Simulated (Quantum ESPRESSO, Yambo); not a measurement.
# Quasiparticle gap of HfS2 (1T monolayer) in Yambo, part 2 of 2

How does a plane-wave GW calculation on HfS2 (1T monolayer) run from the first input to the gap?

Quantum ESPRESSO 7.5 and Yambo 5.3.0; PBE and many-body steps on it, plane waves. Known limits of the many-body steps: not at the basis limit; no spin-orbit coupling.

So far. Step 3 (Bands along the symmetry lines): The gap is 1.333 eV, −0.019 eV from the run before at this level. Step 4 (Empty states on the mesh, 6×6×1 mesh, 138 bands): On this mesh the gap is 1.333 eV.

## 5. Conversion and set-up

This step: Yambo 5.3.0; conversion and set-up on PBE, plane waves, norm-conserving pseudopotentials.

The states are converted to the many-body program's format and the q mesh is built.

Command:

```
> (cd o/x.save; p2y > p2y.log; mv SAVE ../..); yambo > setup.log
```

What it wrote:

```text
 Yambo, version 5.3.0

 [02] CORE Variables Setup
 =========================

  [02.01] Unit cells
  ==================

  Cell kind             :  HCP
  Atoms in the cell     :  Hf  S
  number of Hf atoms    :  1
  number of S  atoms    :  2

  List of atomic masses
  Mass of Hf    :  178.4900
  Mass of S     :  32.06000

  List of atomic coordinates    : [cc]
  Hf1       :   0.00000   0.00000  15.11781  order 1
  S1       : -0.29953E-10   3.9826       17.849      order 2
  S2       :   3.44908   1.99132  12.38683  order 3

  Alat factors          :   6.89815   5.97397  30.23562 [a.u.]
  Direct lattice volume :   1245.99    [a.u.]
  Direct lattice vectors:  A[ 1 ]  A[ 2 ]  A[ 3 ]
   A[ 1 ]:   1.0000     -0.63265E-10   0.0000      [iru]
    6.8982     -0.37795E-09   0.0000      [cc]
   A[ 2 ]: -0.500000  1.000000  0.000000  [iru]
  -3.449076  5.973974  0.000000  [cc]
   A[ 3 ]:  0.000000  0.000000  1.000000  [iru]
    0.00000   0.00000  30.23562  [cc]

  Recip. lattice volume :  0.199079 [a.u.]
  Recip. lattice vectors:  B[ 1 ]  B[ 2 ]  B[ 3 ]
   B[ 1 ]:  1.000000  0.500000  0.000000  [iku]
   0.910851  0.525880 -0.000000  [cc]
   B[ 2 ]:  0.63265E-10   1.0000       0.0000      [iku]
   0.57625E-10   1.0518      -0.0000      [cc]
   B[ 3 ]:  0.000000  0.000000  1.000000  [iku]
  -0.000000 -0.000000  0.207807  [cc]

  [02.02] Symmetries
  ==================

  Inversion symmetry    : yes
  Spatial inversion     : yes
  Inversion index       :   7
  K-space Time-reversal : no
  Magnetic symmetries   : no
  Group table correct   : yes
  Symmetries units      :  [cc]

   [S  1]:   1.0000      0.47238E-27   0.0000      0.47853E-16   1.0000       0.0000       0.0000       0.0000       1.0000
   [S  2]:   1.0000     -0.10958E-09   0.0000     -0.15816E-09  -1.0000       0.0000       0.0000       0.0000      -1.0000
   [S  3]: -0.500000  0.866025  0.000000 -0.866025 -0.500000  0.000000  0.000000  0.000000  1.000000
[...]
[S 11]:  0.500000  0.866025  0.000000  0.866025 -0.500000  0.000000  0.000000  0.000000  1.000000
   [S 12]:  0.500000 -0.866025  0.000000 -0.866025 -0.500000  0.000000  0.000000  0.000000  1.000000

  [02.03] Reciprocal space
  ========================

  nG shells         :  2915
  nG charge         :   59441
  nG WFs            :   9431
  nC WFs            :   7476
  G-vecs. in first 80 shells:  [ Number ]
     1    3    5    7    9   11   17   29   41
    53   55   67   69   81   93   95  107  113
   125  137  139  151  163  175  177  189  195
[...]
787   799   801   825   837   849   861   885
  ...
  Shell energy in first 80 shells:  [ mHa ]
[...]
4232.02      4271.92      4371.59      4411.49      4649.00      4768.54      4785.12      4825.02      4858.19
    4929.70      4977.89      4999.48      5064.26      5172.22      5253.58      5308.34      5321.64      5323.36
[...]
K/Q-points units:
  rlu = crystal or reduced units; cc = cartesian coordinates; iku = interal k-units

  K [1]          [rlu]:  0.000000  0.000000  0.000000
         WF components:   7443
  K [2]          [rlu]:  0.12296E-26  0.16667       0.0000
         WF components:   7435
  K [3]          [rlu]:  0.24591E-26  0.33333       0.0000
         WF components:   7430
  K [4]          [rlu]: -0.68119E-26 -0.50000       0.0000
         WF components:   7426
  K [5]          [rlu]:  0.166667  0.166667  0.000000
         WF components:   7430
  K [6]          [rlu]:  0.166667  0.333333  0.000000
         WF components:   7454
  K [7]          [rlu]:  0.333333  0.333333  0.000000
         WF components:   7476

  [02.05] Energies & Occupations
  ==============================

  [X] === General ===
  [X] Electronic Temperature                        :  0.000000  0.000000 [eV K]
  [X] Bosonic    Temperature                        :  0.000000  0.000000 [eV K]
  [X] Finite Temperature mode                       : no
  [X] El. density                                   :  0.12998E+24 [cm-3]
  [X] Fermi Level                                   : -1.496327 [eV]

  [X] === Gaps and Widths ===
  [X] Conduction Band Min                           :  1.332934 [eV]
  [X] Valence Band Max                              :  0.000000 [eV]
  [X] Filled Bands                                  :  12
  [X] Empty Bands                                   :   13  138
  [X] Direct Gap                                    :  2.101190 [eV]
  [X] Direct Gap localized at k                     :  1
  [X] Indirect Gap                                  :  1.332934 [eV]
  [X] Indirect Gap between kpts                     :   1   4
  [X] Last valence band width                       :  1.727532 [eV]
  [X] 1st conduction band width                     :  1.477326 [eV]

  E @ K [1]:  [eV]
  -61.99876 -30.62630 -30.52301 -30.52301 -12.75723 -11.37356  -3.97816  -2.58542
[...]
occ @ K [1]
[...]
E @ K [2]:  [eV]
[...]
occ @ K [2]
[...]
E @ K [3]:  [eV]
[...]
occ @ K [3]
[...]
E @ K [4]:  [eV]
[...]
occ @ K [4]
[...]
E @ K [5]:  [eV]
[...]
occ @ K [5]
[...]
E @ K [6]:  [eV]
[...]
occ @ K [6]
[...]
E @ K [7]:  [eV]
[...]
occ @ K [7]
[...]
2.000000  2.000000  2.000000  2.000000  0.000000  0.000000  0.000000  0.000000
   0.000000  0.000000  0.000000  0.000000  0.000000  0.000000  0.000000  0.000000

 [03] Transferred momenta grid and indexing
 ==========================================

 IBZ Q-points                                      :   7
 BZ  Q-points                                      :   36

 K/Q-points units:
 rlu = crystal or reduced units; cc = cartesian coordinates; iku = interal k-units

 Q [1]          [rlu]:  0.000000  0.000000  0.000000
 Q [2]          [rlu]:  0.92093E-17  0.16667       0.0000
 Q [3]          [rlu]:  0.18419E-16  0.33333       0.0000
 Q [4]          [rlu]: -0.27628E-16 -0.50000       0.0000
 Q [5]          [rlu]:  0.166667  0.166667  0.000000
 Q [6]          [rlu]:  0.166667  0.333333  0.000000
 Q [7]          [rlu]:  0.333333  0.333333  0.000000

  [03.01] X indexes
  =================

   [03.01.01] Sigma indexes
   ========================

 [06] Game Over & Game summary
```

## 6. Screening and self-energy, 6×6×1 mesh, 138 bands, screening to 142.9 eV

Now the one-shot GW correction: screening in the RPA, then the self-energy of the levels asked for.

This step: G0W0 on PBE, plane waves, norm-conserving pseudopotentials.

Contents of gw1.in:

```
HF_and_locXC
gw0
dyson
ppa
em1d
rim_cut
rim_w
RandQpts= 3000000
RandGvec= 100 RL
CUTGeo= "slab z"
RandGvecW= 9 RL
EXXRLvcs= 50 Ry
VXCRLvcs= 200 Ry
Chimod= "HARTREE"
% BndsRnXp
 1 | 138 |
%
NGsBlkXp= 10.5 Ry
% LongDrXp
 1 | 1 | 0 |
%
% GbndRnge
 1 | 138 |
%
DysSolver= "n"
ExtendOut
PPAPntXp= 27.21138 eV
% QPkrange
 1 | 7 | 8 | 15 |
%
```

Command:

```
> OMP_NUM_THREADS=1 mpirun -n 8 yambo -F gw1.in -J gw1 -C gw1 > gw1.log
```

What it wrote:

```text
 Yambo, version 5.3.0

 [02] CORE Variables Setup
 =========================

  [... cell, symmetries and grids as in the set-up ...]

  [02.05] Energies & Occupations
  ==============================

  [X] === General ===
  [X] Electronic Temperature                        :  0.000000  0.000000 [eV K]
  [X] Bosonic    Temperature                        :  0.000000  0.000000 [eV K]
  [X] Finite Temperature mode                       : no
  [X] El. density                                   :  0.12998E+24 [cm-3]
  [X] Fermi Level                                   : -1.496327 [eV]

  [X] === Gaps and Widths ===
  [X] Conduction Band Min                           :  1.332934 [eV]
  [X] Valence Band Max                              :  0.000000 [eV]
  [X] Filled Bands                                  :  12
  [X] Empty Bands                                   :   13  138
  [X] Direct Gap                                    :  2.101190 [eV]
  [X] Direct Gap localized at k                     :  1
  [X] Indirect Gap                                  :  1.332934 [eV]
  [X] Indirect Gap between kpts                     :   1   4
  [X] Last valence band width                       :  1.727532 [eV]
  [X] 1st conduction band width                     :  1.477326 [eV]

 [03] Transferred momenta grid and indexing
 ==========================================

 IBZ Q-points                                      :   7
 BZ  Q-points                                      :   36

 K/Q-points units:
 rlu = crystal or reduced units; cc = cartesian coordinates; iku = interal k-units

 Q [1]          [rlu]:  0.000000  0.000000  0.000000
 Q [2]          [rlu]:  0.92093E-17  0.16667       0.0000
 Q [3]          [rlu]:  0.18419E-16  0.33333       0.0000
 Q [4]          [rlu]: -0.27628E-16 -0.50000       0.0000
 Q [5]          [rlu]:  0.166667  0.166667  0.000000
 Q [6]          [rlu]:  0.166667  0.333333  0.000000
 Q [7]          [rlu]:  0.333333  0.333333  0.000000

 [04] Coloumb potential Random Integration (RIM)
 ===============================================

 Performing RIM of v_slab

  [04.01] RIM initialization
  ==========================

  * Diagonal components only detected *

  8 x (sBL volume)        :  0.044240 [a.u.]
  sBZ random points       :  3000000
  Points outside the sBZ  :  24000829
  RL volume               :  0.199079 [a.u.]
  Integrated volume       :  0.199072 [a.u.]

  [04.02] RIM integrals
  =====================

  Gamma point sphere radius             :  0.041160 [a.u.]
  Points outside the sphere             :  2398884
  [Int_sBZ(q=0) 1/q^2]*(Vol_sBZ)^(-1/3) =:  7.559467
                                 should be <:  7.795600

  Summary of Coulomb integrals for non-metallic bands |Q|[au] RIM/Bare

  Q [1] 0.100000E-4 0.969710 * Q [2] 0.175293 1.032737
  Q [5] 0.303617 1.033899 * Q [3] 0.350587 1.028995
  Q [6] 0.463782 1.019143 * Q [4] 0.525880 1.015250
  Q [7] 0.607234 1.011641
  Non-periodic chartesian directions : none
  Optical renormalization            :  30.23562 [au]
  Polarizability dimension           : length

 [05] Coloumb potential CutOffslab
 =================================

 Cut directionsZ
 Slab Cutoff:Z
 Symmetry test passed : yes

 [06] Dipoles
 ============

  [06.01] Setup: observables and procedures
  =========================================

  [WARNING] [x,Vnl] slows the Dipoles computation. To neglect it rename the ns.kb_pp file

 [07] Dynamic Dielectric Matrix (PPA)
 ====================================

 [SLK-Inversion]  Pools        :  2
 [SLK-Inversion]  BLACS grid   :  2  2

 [WR./gw1//ndb.pp]---------------------------------------------------------------
  Brillouin Zone Q/K grids (IBZ/BZ)                :    7   36    7   36
  RL vectors                                       :   9439 [WF]
  Coulomb cutoff potential                         : slab z
  Electronic Temperature                           :  0.000000 [K]
  Bosonic    Temperature                           :  0.000000 [K]
  PPA    diel. fun.  energies                      : Perdew, Burke & Ernzerhof(X)+Perdew, Burke & Ernzerhof(C)
  wavefunctions                                    : Perdew, Burke & Ernzerhof(X)+Perdew, Burke & Ernzerhof(C)
  Global Gauge                                     : length
  X matrix size                                    :   703
  X band range                                     :    1  138
  X e/h energy range                               : -1.000000 -1.000000 [eV]
  X Time ordering                                  : R
  X Hxc Kernel                                     : HARTREE
  X Drude frequency                                :  0.000000  0.000000
  X poles                                          :  100.0000 [o/o]
  RL vectors in the sum                            :   9439
  [r,Vnl] included                                 : yes
  Field direction                                  :  0.707107E-5  0.707107E-5   0.00000
  BZ energy Double Grid                            : no
  BZ energy DbGd points                            : 0
  BZ Q point size factor                           : -1.000000
  X Optical Averaged directions                    : none

 [08] Local Exchange-Correlation + Non-Local Fock
 ================================================

 [VXC] Plane waves :   59441
 [EXS] Plane waves :   7467

 QP @ state[ 1 ] K range:   1   7
 QP @ state[ 1 ] b range:   8  15

 [xc] Functional : Perdew, Burke & Ernzerhof(X)+Perdew, Burke & Ernzerhof(C)
 [xc] LIBXC used to calculate xc functional
  PP Number of Atomic Species                      :  2
  NLCC RL compoments                               :   59441
  PP Number of Atomic Species                      :  2
  NLCC RL compoments                               :   59441

 [xc] E_xc :  -10.51400 [Ha]
      E_xc :  -21.02800 [Ry]

  Local XC kind (lXC) : Perdew, Burke & Ernzerhof(X)+Perdew, Burke & Ernzerhof(C)
  Non-Local XC kind (nlXC) : Hartree-Fock

  Corrections @ K [1] :  [eV]
 <8|nlXC|8> = -16.61272 -0.91361E-17 <8|lXC|8> = -13.44342 -0.94408E-16
 <9|nlXC|9> = -16.61273  0.38705E-17 <9|lXC|9> = -13.44342 -0.18882E-15
 <10|nlXC|10> = -15.19175 -0.34865E-17 <10|lXC|10> = -12.19422 -0.18882E-15
 <11|nlXC|11> = -16.01743  0.71478E-17 <11|lXC|11> = -13.59103 -0.18006E-32
 <12|nlXC|12> = -16.01744  0.26194E-17 <12|lXC|12> = -13.59103 -0.94408E-16
 <13|nlXC|13> = -7.920621  0.20805E-18 <13|lXC|13> = -13.30902 -0.23602E-32
 <14|nlXC|14> = -7.920620  0.14099E-17 <14|lXC|14> = -13.30903  0.37763E-15
 <15|nlXC|15> = -7.292086 -0.76917E-18 <15|lXC|15> = -12.73565 -0.59007E-27

  Corrections @ K [2] :  [eV]
 <8|nlXC|8> = -16.30265  0.27481E-17 <8|lXC|8> = -12.74233 -0.10695E-30
 <9|nlXC|9> = -16.66787 -0.28685E-17 <9|lXC|9> = -13.48816  0.23602E-16
[...]
Corrections @ K [3] :  [eV]
[...]
Corrections @ K [4] :  [eV]
[...]
Corrections @ K [5] :  [eV]
[...]
Corrections @ K [6] :  [eV]
[...]
Corrections @ K [7] :  [eV]
[...]
<11|nlXC|11> = -16.19698 -0.13866E-16 <11|lXC|11> = -12.96166  0.95584E-32
 <12|nlXC|12> = -16.05646  0.10639E-17 <12|lXC|12> = -12.54371  0.70806E-16
 <13|nlXC|13> = -7.338792 -0.17416E-17 <13|lXC|13> = -13.08835  0.38882E-30
 <14|nlXC|14> = -7.796927 -0.90226E-19 <14|lXC|14> = -13.60752  0.23602E-16
 <15|nlXC|15> = -7.796929 -0.58444E-18 <15|lXC|15> = -13.60752  0.47204E-16

  [08.01] Hartree-Fock occupations report
  =======================================

  [Hartree-Fock] === General ===
  [Hartree-Fock] Electronic Temperature             :  0.000000  0.000000 [eV K]
  [Hartree-Fock] Bosonic    Temperature             :  0.000000  0.000000 [eV K]
  [Hartree-Fock] Finite Temperature mode            : no
  [Hartree-Fock] El. density                        :  0.12998E+24 [cm-3]
  [Hartree-Fock] Fermi Level                        : -1.496327 [eV]

  [Hartree-Fock] === Gaps and Widths ===
  [Hartree-Fock] Conduction Band Min                :  5.800985 [eV]
  [Hartree-Fock] Valence Band Max                   : -2.426406 [eV]
  [Hartree-Fock] Filled Bands                       :  12
  [Hartree-Fock] Empty Bands                        :   13  138
  [Hartree-Fock] Direct Gap                         :  9.851873 [eV]
  [Hartree-Fock] Direct Gap localized at k          :   4
  [Hartree-Fock] Indirect Gap                       :  8.227392 [eV]
  [Hartree-Fock] Indirect Gap between kpts          :   1   4
  [Hartree-Fock] Last valence band width            :  2.813869 [eV]
  [Hartree-Fock] 1st conduction band width          :  2.758829 [eV]

 [09] Dyson equation: Newton solver
 ==================================

  [09.01] RIM-W interpolation
  ===========================

  [WARNING] RIM-W works only for 2D semiconductors with slab cutoff
  Found compatible q grid: 2D
  q_min[ 1 ]:  0.16667      0.54922E-11   0.0000     [rlu]
   0.166667  0.083333  0.000000 [iku]
  q_min[ 2 ]:  0.93501E-11  0.16667       0.0000     [rlu]
   0.19894E-10  0.16667       0.0000     [iku]
  G-vectors :   9
  G-vectors loaded:   63
  Number of interpolated frequencies:  2

  Evaluating coefficients q = 0
  Evaluating coefficients q = 0

  [09.02] RIM-W integrals
  =======================

  8 x (sBL volume)        :  0.044240 [a.u.]
  sBZ random points       :  3000000
  Points outside the sBZ  :  24000829
  RL volume               :  0.199079 [a.u.]
  Integrated volume       :  0.199072 [a.u.]

  [09.03] RIM integrals
  =====================

  Comparison between head Wc = W - v averages: < Wc > [au] RIM-W/RIM

   < -Wc [Q = 1] > 0.316660E-1 0.367685E-4 * < -Wc [Q = 2] > 0.004667 0.004482
   < -Wc [Q = 3] > 0.840834E-3 0.824040E-3 * < -Wc [Q = 4] > 0.288755E-3 0.285786E-3
   < -Wc [Q = 5] > 0.001223 0.001194 * < -Wc [Q = 6] > 0.405341E-3 0.400645E-3
   < -Wc [Q = 7] > 0.195864E-3 0.194514E-3

  Comparison between head Wc = W - v averages: < Wc > [au] RIM-W/RIM

   < -Wc [G = 1,G`=0] > 0.316660E-1 0.367685E-4 * < -Wc [G = 2,G`=0] >-0.002128 0.000000
   < -Wc [G = 3,G`=0] >-0.002128 0.000000 * < -Wc [G = 4,G`=0] > 0.507219E-4  0.00000
   < -Wc [G = 5,G`=0] > 0.507019E-4  0.00000 * < -Wc [G = 6,G`=0] > 0.114540E-3  0.00000
   < -Wc [G = 7,G`=0] > 0.114575E-3  0.00000 * < -Wc [G = 8,G`=0] >-0.331126E-4  0.00000
   < -Wc [G = 9,G`=0] >-0.331188E-4  0.00000

 [10] G0W0 (W PPA)
 =================

 [  GW  ] Bands range     :    1  138
 [GW/PPA] G damping       :  0.100000 [eV]

 QP @ state[ 1 ] K range:   1   7
 QP @ state[ 1 ] b range:   8  15

  Sc/G bands                                       :    1  138
  Sc/G damping                                     :  0.100000 ev
  Sc bands terminator                              : no
  Sx RL components                                 :   7467

  QP @ state[ 1 ] K range                          :   1   7
  QP @ state[ 1 ] b range                          :   8  15
  GF energies kind                                 : Perdew, Burke & Ernzerhof(X)+Perdew, Burke & Ernzerhof(C)
  GF WF`s kind                                     : Perdew, Burke & Ernzerhof(X)+Perdew, Burke & Ernzerhof(C)
  Xs energies kind                                 : Perdew, Burke & Ernzerhof(X)+Perdew, Burke & Ernzerhof(C)
  Xs WF`s kind                                     : Perdew, Burke & Ernzerhof(X)+Perdew, Burke & Ernzerhof(C)

 [14] Game Over & Game summary
```

This step gave:

```yaml
g0w0_gap_on_the_mesh: 2.978 eV
starting_gap_on_the_mesh: 1.333 eV
k_of_the_valence_top: 0, 0, 0
k_of_the_conduction_bottom: 0, -0.5, 0
least_direct_g0w0_gap_on_the_computed_points: 3.989 eV
z_at_the_valence_top: 0.7568
z_at_the_conduction_bottom: 0.7726
```

The gap on the mesh goes from 1.33 eV to 2.98 eV, a correction of +1.65 eV.

Limits: finite bands, cutoff and mesh; no spin-orbit coupling. v1 is the top filled band, c1 the lowest empty one. Levels before and after the correction, in eV, zero at the valence-band top of each column:

```
           conduction bottom  valence top
Kohn-Sham               1.33         0.00
     G0W0               2.98         0.00
```

```
                   level  energy (eV)
Kohn-Sham           Γ v4       -2.585
Kohn-Sham           Γ v3       -0.828
Kohn-Sham        Γ v2-v1        0.000
Kohn-Sham        Γ c1-c2        2.101
Kohn-Sham           Γ c3        2.847
Kohn-Sham  (0 -0.5 0) v4       -2.362
Kohn-Sham  (0 -0.5 0) v3       -2.213
Kohn-Sham  (0 -0.5 0) v2       -1.238
Kohn-Sham  (0 -0.5 0) v1       -1.045
Kohn-Sham  (0 -0.5 0) c1        1.333
Kohn-Sham  (0 -0.5 0) c2        4.116
Kohn-Sham  (0 -0.5 0) c3        4.161
     G0W0           Γ v4       -2.535
     G0W0           Γ v3       -0.998
     G0W0        Γ v2-v1        0.000
     G0W0        Γ c1-c2        3.989
     G0W0           Γ c3        4.668
     G0W0  (0 -0.5 0) v4       -2.346
     G0W0  (0 -0.5 0) v3       -2.267
     G0W0  (0 -0.5 0) v2       -1.406
     G0W0  (0 -0.5 0) v1       -1.151
     G0W0  (0 -0.5 0) c1        2.978
     G0W0  (0 -0.5 0) c2        6.243
     G0W0  (0 -0.5 0) c3        6.275
```

## 7. Where the time went

Times are wall times on the hardware named with each run, good to a factor of about two.

```
                          step    time  memory (GiB)
                  ground state     6 s          0.61
bands along the symmetry lines   3.8 s          0.59
      empty states on the mesh    11 s          0.75
```

## 8. Outcome

* PBE gap: 1.33 eV, indirect
* G0W0 gap on the mesh: 2.98 eV
* GW settings: 6×6×1 mesh, 138 bands, screening to 142.9 eV, Godby-Needs plasmon pole
* known limits: not at the basis limit; no spin-orbit coupling

G0W0 moves the gap on the mesh from 1.33 eV to 2.98 eV (+1.65 eV), with Z of 0.76 and 0.77 at the edges. The dearest step here is «screening and self-energy». Bands and cutoff are finite, so the gap is not at the basis limit. The miss can reach some tenths of an eV and take either sign; the mesh is an error of its own. The many-body steps are scalar-relativistic: spin-orbit coupling is not in them.

[Paths, hosts, dates, memory and timing lines, banners, echoed tables and standing remarks are left out of the program output.]

[Logs are printed without paths, hosts, clocks, repeated set-up lines and the standing remarks that a program may print on its own settings, such as how far it seeks lower states.]

[Runs of the session that timed out or met a known fault of the program may be left out.]

[Hosts, paths, dates, database ids (printed as entryN), source tags and the programs' standing remarks are cut or masked in the printed files.]
